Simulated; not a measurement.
# Simulated STM of Ni(100)-(3x1)-Br, hollow site, part 2 of 2

Aim: Tersoff-Hamann images and vacuum spectra of Ni(100)-(3x1)-Br, hollow site.

Plane-wave DFT, PBEsol, built-in PAW (the session's first sound run).

So far, work function, upper face (eV): step 2 (relaxing the slab) 4.16.

### Step 3. Images and spectra (continued)

Band density in the ca plane at fractional y = 0.500, with atoms of Ni and Br within 0.2 Å of it.

Ten steps, logarithmic in the rise over the least value, from '0' (0.0 Å⁻³) to '9' (1.8 Å⁻³), each cell a mean:
```
00011110000000110000000000000000000000000000
00123442000001342000000000000000000000000000
00137984100003785100000000000000000000000000
00137984100003785100000000000000000000000000
00124542000001452000000000000000000000000000
00011110000000110000000000000000000000000000
00000000000000000000000000000000000000000000
00011210000000121000000000000000000000000000
00124653000002453100000000000000000000000000
00147985100003785200000000000000000000000000
00136874100003674100000000000000000000000000
00113331000001332000000000000000000000000000
00001100000000010000000000000000000000000000
00001100000000000000000000000000000000000000
00012321000001231000000011100000000000000000
00136873100003674100000110100000000000000000
00147984100014785200000100000000000000000000
00135763100002563100000111100000000000000000
00012221000000221000000011100000000000000000
00000000000000000000000000000000000000000000
```
Columns run along c (16.0 Å, from fractional 0.27 to 0.94 of the cell), rows up along a (7.5 Å). Atoms in or near the plane, at fractional coordinates: Ni at (0.35, 0.17), Ni at (0.35, 0.50), Ni at (0.35, 0.83), Ni at (0.50, 0.17), Ni at (0.50, 0.50), Ni at (0.50, 0.84), Br at (0.65, 0.17).

Band density in the ca plane at fractional y = 0.500, with atoms of Ni and Br within 0.2 Å of it.

Ten steps, logarithmic in the rise over the least value, from '0' (0.0 Å⁻³) to '9' (7.6 Å⁻³), each cell a mean:
```
00011110000000110000000000000000000000000000
00123542000001442000000000000000000000000000
00137984100014785200000000000000000000000000
00137984100014786200000000000000000000000000
00124542000002453100000000000000000000000000
00011210000000110000000000000000000000000000
00001100000000000000000000000000000000000000
00012211000000121000000000000000000000000000
00124653000002563100000000000000000000000000
00147985100014896200000000000000000000000000
00136874100013685200000000000000000000000000
00113431000001342000000000000000000000000000
00011110000000010000000000000000000000000000
00001100000000000000000000000000000000000000
00012331000001231000000011100000000000000000
00136873100013674100000110100000000000000000
00147985100014896200000100000000000000000000
00135763100003564100000111100000000000000000
00012221000001221000000011100000000000000000
00001100000000000000000000000000000000000000
```
Columns run along c (16.0 Å, from fractional 0.27 to 0.94 of the cell), rows up along a (7.5 Å). Atoms in or near the plane, at fractional coordinates: Ni at (0.35, 0.17), Ni at (0.35, 0.50), Ni at (0.35, 0.83), Ni at (0.50, 0.17), Ni at (0.50, 0.50), Ni at (0.50, 0.84), Br at (0.65, 0.17).

By hand: a state at energy E under a flat barrier decays with κ = 0.512 √(barrier in eV) Å⁻¹. For the window at +0.3 V the mean barrier is 4.15 − (+0.15) = 4.00 eV, so κ = 1.02 Å⁻¹ for states at the zone centre; the fit gives 1.14 Å⁻¹. It is larger, as for states with momentum along the surface, which decay faster.

Over the biases and setpoints the corrugation runs from 1.1 to 1.4 Å.

### Step 4. A changed input

A run with a changed input: it repeats the earlier run that gave the images with kpoints.mp_grid.grid from [8, 24, 1] to [2, 6, 1]; its output block differs too.

Input file input.yaml:

```yaml
crystal:
  lattice:
    - [7.4670476093, 0.0, 0.0]
    - [0.0, 2.4890158698, 0.0]
    - [0.0, 0.0, 24.0390179078]
  atoms:
    - { symbol: Ni, position: [0.1666666667, 0.5, 0.3535918161], spin: 0.7 }
    - { symbol: Ni, position: [0.5000000017, 0.5, 0.3535918161], spin: 0.7 }
    - { symbol: Ni, position: [0.8333333317, 0.5, 0.3535918161], spin: 0.7 }
    - { symbol: Ni, position: [1.7e-09, 0.0, 0.4268061216], spin: 0.7 }
    - { symbol: Ni, position: [0.3333333317, 0.0, 0.4268061216], spin: 0.7 }
    - { symbol: Ni, position: [0.6666666667, 0.0, 0.4268061216], spin: 0.7 }
    - { symbol: Ni, position: [0.1666666667, 0.5, 0.4975651109], spin: 0.7 }
    - { symbol: Ni, position: [0.498329895, 0.5, 0.4979534614], spin: 0.7 }
    - { symbol: Ni, position: [0.8350034383, 0.5, 0.4979534614], spin: 0.7 }
    - { symbol: Ni, position: [-0.0056377323, 0.0, 0.5679366558], spin: 0.7 }
    - { symbol: Ni, position: [0.3389710656, 0.0, 0.5679366558], spin: 0.7 }
    - { symbol: Ni, position: [0.6666666667, 0.0, 0.5652963865], spin: 0.7 }
    - { symbol: Br, position: [0.1666666667, 0.5, 0.6465994411] }
magnetization:
  spin_polarized: true
kpoints:
  mp_grid: { grid: [2, 6, 1] }
hamiltonian:
  xc: pbesol
scf:
  occupations: { method: fermi_dirac, width: 0.05 }
  convergence: { dr2_threshold: 1.0e-09 }
  n_extra_bands: 26
efield:
  axis: 3
  dipole_correction: true
  ramp_position: 0.97
  ramp_width: 0.06
output:
  band_densities: [{ e_range: [-1.0, 0] }, { e_range: [0, 1.0] }]
  write_potential: true
  write_density: true
  volumetric_format: npy
```

Started as:

```sh
$ dft run input.yaml --threads 4 --pin off --max-ram 12288MiB --backend cpu --events-out ev --progress --plain --runs-dir out
```

It took 46 s on 4 threads of Intel Xeon Platinum 8375C at 2.90GHz (Ice Lake), shared host; peak memory 2 GiB.

```tsv
quantity	this run	earlier run	difference
work function, upper face (eV)	4.357	4.147	0.21
work function, lower face (eV)	5.025	5.016	0.0088
dipole along the normal (e·Å)	0.06860	0.08922	-0.021
total moment (μB)	8.370	7.928	0.44
decay constant at -1 V (Å⁻¹)	1.269	1.233	0.036
decay constant at +1 V (Å⁻¹)	1.122	1.075	0.047
```

What moves beyond 0.01 in its unit (for the dipole 0.5 % and 5e-5 e·Å): dipole along the normal (-0.0206 e·Å), total moment (+0.442 μB), work function, upper face (+0.21 eV), decay constant at +1 V (+0.047 Å⁻¹) and decay constant at -1 V (+0.036 Å⁻¹).

The change shows in the results, which are not taken further.

### Step 5. Results

| Property | Result |
| --- | --- |
| work function | 4.15 eV |
| filled states, sample bias -0.3 V, setpoint the mean density at 4 Å | corrugation 1.1 Å, highest over Br |
| filled states, sample bias -1 V, setpoint the mean density at 4 Å | corrugation 1.2 Å, highest over Br |
| filled states, sample bias -2 V, setpoint the mean density at 2.5 Å | corrugation 1.4 Å, highest over Br |
| filled states, sample bias -2 V, setpoint the mean density at 4 Å | corrugation 1.1 Å, highest over Br |
| empty states, sample bias +0.3 V, setpoint the mean density at 4 Å | corrugation 1.3 Å, highest over Br |
| empty states, sample bias +1 V, setpoint the mean density at 2.5 Å | corrugation 1.4 Å, highest over Br |
| empty states, sample bias +1 V, setpoint the mean density at 4 Å | corrugation 1.1 Å, highest over Br |
| empty states, sample bias +2 V, setpoint the mean density at 2.5 Å | corrugation 1.4 Å, highest over Br |
| empty states, sample bias +2 V, setpoint the mean density at 4 Å | corrugation 1.1 Å, highest over Br |

In words: The bright spots lie over Br in the filled states and over Br in the empty states, with corrugations from 1.1 to 1.4 Å. Between 3 and 5 Å the density falls as exp(−2κz) with κ from 0.95 to 1.26 Å⁻¹, so the current drops by a factor of 6.6 to 12 per ångström. A spin-polarised tip changes the corrugation; over all biases run the largest change is from 1.1 to 1.3 Å. The Tersoff-Hamann model takes an s-wave tip and leaves out forces between tip and sample. Images nearer than 3 Å are at the edge of what it can describe. The in-plane cell was held at the value typed in, not relaxed. The magnetic order is the one reached from the typed start; other orders were not compared. Spin-orbit coupling is left out.

[Logs are printed without paths, hosts, clocks, repeated set-up lines and the standing remarks that a program may print on its own settings, such as how far it seeks lower states.]

[Hosts, paths, dates, database ids (printed as entryN), source tags and the programs' standing remarks are cut or masked in the printed files.]
